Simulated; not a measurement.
# Electron scattering at the Σ11 (113) boundary in fcc Ni, part 2 of 2

How much does the Σ11 (113) boundary in fcc Ni reflect electrons?

unnamed code; plane-wave DFT, LDA, PAW files, collinear spin; relaxation of a bicrystal slab with its lowest layers held; PAW set soft_1 (the session's first sound run).

So far. Step 2 (Relaxing the bicrystal): The largest force component on a free atom ends at 0.0076 eV/Å, under the tolerance of 0.03, after 8 steps.

## Step 3: Transmission across the boundary (continued)

Spin density in the cb plane at fractional x = 0.259, with atoms of Ni within 0.2 Å of it.

Ten even steps from '0' (0.0 e/Å³) to '9' (1.5 e/Å³), each cell a mean:
```
00000000000000000000000000000000000000000000
00000000000000000000000021000000000000000000
00001000000000000000000131000000000000000000
00038300000000000000000000000000000000000000
00026300000000011000000000000000000000000000
00000000000000189100000000000000000000000000
00000000000000055100000000011000000000000000
00000000000000000000000000273000000000000000
00000000000000000000000000131000000000000000
00000012100000000000000000000000000000000000
00000000000000000000000000000000000000000000
```
Columns run along c (16.0 Å, from fractional 0.67 to 1.00 of the cell), rows up along b (4.3 Å). Atoms in or near the plane, at fractional coordinates: Ni at (0.70, 0.63), Ni at (0.79, 0.45).

ELF in the cb plane at fractional x = 0.259, with atoms of Ni within 0.2 Å of it. It is the smooth field of the valence electrons, not physical close to the nuclei.

Ten even steps from '0' (0.00) to '9' (0.90), each cell a mean:
```
22222221122123222122122222222222222111000000
23221222222222122212222354222111222110000000
22223212222222222222221365222211222110000000
22269622222232211222222222123222222100000000
22259622222232244212222222223322221100000000
22123212322221499412222332211222222110000000
22222222322221378312222221343222222221000000
22233211122222222223222222596222222221100000
11122123212222222222222221364222122221100000
12122235322211222212222222222222122111100000
21122123222122222122122222222222211111000000
```
Columns run along c (16.0 Å, from fractional 0.67 to 1.00 of the cell), rows up along b (4.3 Å). Atoms in or near the plane, at fractional coordinates: Ni at (0.70, 0.63), Ni at (0.79, 0.45).

Electrostatic potential energy in the cb plane at fractional x = 0.259, with atoms of Ni within 0.2 Å of it. With pseudopotentials it is smooth inside the atoms' cores, unlike the true potential.

Values in eV, 6 rows by 16 columns, each cell a mean:
```
14 13 11 14 -3  6  2  6  1  1 14 12 17 19 19 19
12 -1  7 16 13 12 13 15 -1 -1 12 11 19 19 19 19
12  2  4 14 14  0  3 17 12 11 14 17 19 19 19 19
16  7 13 15 15  3  2 14 15  1  0 17 18 19 19 19
 8 13 -3  8 16  8 11 14 15  1  1 12 10 18 19 19
 4 12 -6  5  2  8  6  9 15 10 10 11  7 18 19 19
```
Columns run along c (16.0 Å, from fractional 0.67 to 1.00 of the cell; values clipped at the 3rd and 97th percentile), rows up along b (4.3 Å). Atoms in or near the plane, at fractional coordinates: Ni at (0.70, 0.63), Ni at (0.79, 0.45).

The larger of the two leads' potential steps is 8.3 meV from period to period, small in itself. The program estimates the junction's conductance to 1.2 % from the k-mesh, 0.5 % from the leads' distance from neutral and 7.3 % from their steps.

By hand: 1/G − 1/G_lead = 1/1.389 − 1/1.890 = 0.191 fΩ m² with G in 10¹⁵ S/m²; the program, which takes the two spins apart, gives 0.108.

## Step 4: Specific resistance

This step: plane-wave DFT, LDA, PAW files, collinear spin; ballistic transport by layer matching (Landauer), zero bias; specific resistance of the boundary; PAW set soft_1.

This step gave:

```
area resistance                      : 0.1098 fΩ m²
T over the leads' mean channel count : 0.7305
spin asymmetry γ                     : 0.4036 (R down - R up) / (R down + R up)
```

Averaged over the energies near the Fermi level, 73.0 % of the channels pass, which makes 0.110 fΩ m².

By hand, with means over the energies near the Fermi level: RA per spin = A (h/e²)(1/T − ½[1/N₁ + 1/N₂]); spin up: 10.30×10⁻²⁰ m² × 25 813 Ω × (1/1.195 − ½[1/1.286 + 1/1.286]) = 0.156 fΩ m²; spin down: 10.30×10⁻²⁰ m² × 25 813 Ω × (1/2.446 − ½[1/3.698 + 1/3.700]) = 0.368 fΩ m². The spins conduct in parallel, so 1/RA = 1/0.156 + 1/0.368 and RA = 0.110 fΩ m²; γ = (0.368 − 0.156)/(0.368 + 0.156) = 0.40.

## Step 5: Single-crystal slab for reference

The free faces cost energy too. A single-crystal slab with the same faces and held layers is relaxed, so that they cancel.

This step: plane-wave DFT, LDA, PAW files, collinear spin; relaxation of a single-crystal slab with its lowest layers held; PAW set soft_1.

System of this step: Ni slab, plane (1, 1, 3). The cell holds 18 atoms: 18 Ni. Cell: a = 2.492 Å, b = 4.316 Å, c = 29.063 Å, α = 90.0°, β = 90.0°, γ = 73.2°. It derives from Ni. Vacuum lies along c.

The input, input.yaml:

```yaml
crystal:
  lattice:
    - [2.4918442969, 0.0, 0.0]
    - [1.2459221485, 4.1322562844, 0.0]
    - [0.0, 0.0, 29.0629416311]
  atoms:
    - { symbol: Ni, position: [0.6363636365, 0.7272727273, 0.1720403964], spin: 1.0 }
    - { symbol: Ni, position: [0.3636363638, 0.2727272728, 0.2085998745], spin: 1.0 }
    - { symbol: Ni, position: [0.0909090911, 0.8181818182, 0.2451593527], spin: 1.0 }
    - { symbol: Ni, position: [0.8181818183, 0.3636363637, 0.2817188308], spin: 1.0 }
    - { symbol: Ni, position: [0.5454545456, 0.9090909091, 0.3182783089], spin: 1.0 }
    - { symbol: Ni, position: [0.2727272728, 0.4545454546, 0.354837787], spin: 1.0 }
    - { symbol: Ni, position: [1.0e-10, 0.0, 0.3913972651], spin: 1.0 }
    - { symbol: Ni, position: [0.7272727274, 0.5454545455, 0.4279567432], spin: 1.0 }
    - { symbol: Ni, position: [0.4545454546, 0.0909090909, 0.4645162213], spin: 1.0 }
    - { symbol: Ni, position: [0.1818181819, 0.6363636364, 0.5010756994], spin: 1.0 }
    - { symbol: Ni, position: [0.9090909092, 0.1818181818, 0.5376351775], spin: 1.0 }
    - { symbol: Ni, position: [0.6363636364, 0.7272727273, 0.5741946556], spin: 1.0 }
    - { symbol: Ni, position: [0.3636363637, 0.2727272727, 0.6107541337], spin: 1.0 }
    - { symbol: Ni, position: [0.0909090909, 0.8181818182, 0.6473136118], spin: 1.0 }
    - { symbol: Ni, position: [0.8181818182, 0.3636363636, 0.6838730899], spin: 1.0 }
    - { symbol: Ni, position: [0.5454545455, 0.9090909091, 0.7204325681], spin: 1.0 }
    - { symbol: Ni, position: [0.2727272727, 0.4545454545, 0.7569920462], spin: 1.0 }
    - { symbol: Ni, position: [0.0, 0.0, 0.7935515243], spin: 1.0 }
magnetization:
  spin_polarized: true
kpoints:
  mp_grid: { grid: [10, 10, 1] }
hamiltonian:
  xc: lda
  pseudopotentials: { kind: paw, paw: { folder: soft_1 }, xc_functional: pbe }
scf:
  occupations: { method: fermi_dirac, width: 0.1 }
relax:
  f_tol: 0.03
  max_steps: 80
  constraints: [{ sites: [0, 1, 2] }]
```

Started as:

```
dft run input.yaml --threads 4 --pin off --max-ram 15360MiB --backend cpu --events-out ev --progress --plain --runs-dir out
```

It took 26 min on 4 threads of Arm Neoverse V1, shared host; peak memory 3.3 GiB.

The run was cut off at its time limit.

## Step 6: Summary of results

| Quantity | Value |
| --- | --- |
| specific resistance of the boundary | 0.110 fΩ m² |
| share of channels that pass | 0.730 |

In words: The boundary has a specific resistance of 0.11 fΩ m². The boundary reflects 27 % of the channels; 0.11 fΩ m² is 1.1×10⁻¹² Ω·cm². That equals the resistance of 1.5 nm of bulk Ni at 300 K (measured 7.2 µΩ cm, CRC Handbook of Chemistry and Physics, 84th ed., 2003, Electrical Resistivity of Pure Metals). One starting structure was relaxed; another shift or atom count at the boundary may lie lower. One magnetic start was tried, and the two spins conduct in parallel without mixing.

[Logs are printed without paths, hosts, clocks, repeated set-up lines and the standing remarks that a program may print on its own settings, such as how far it seeks lower states.]

[Hosts, paths, dates, database ids (printed as entryN), source tags and the programs' standing remarks are cut or masked in the printed files.]
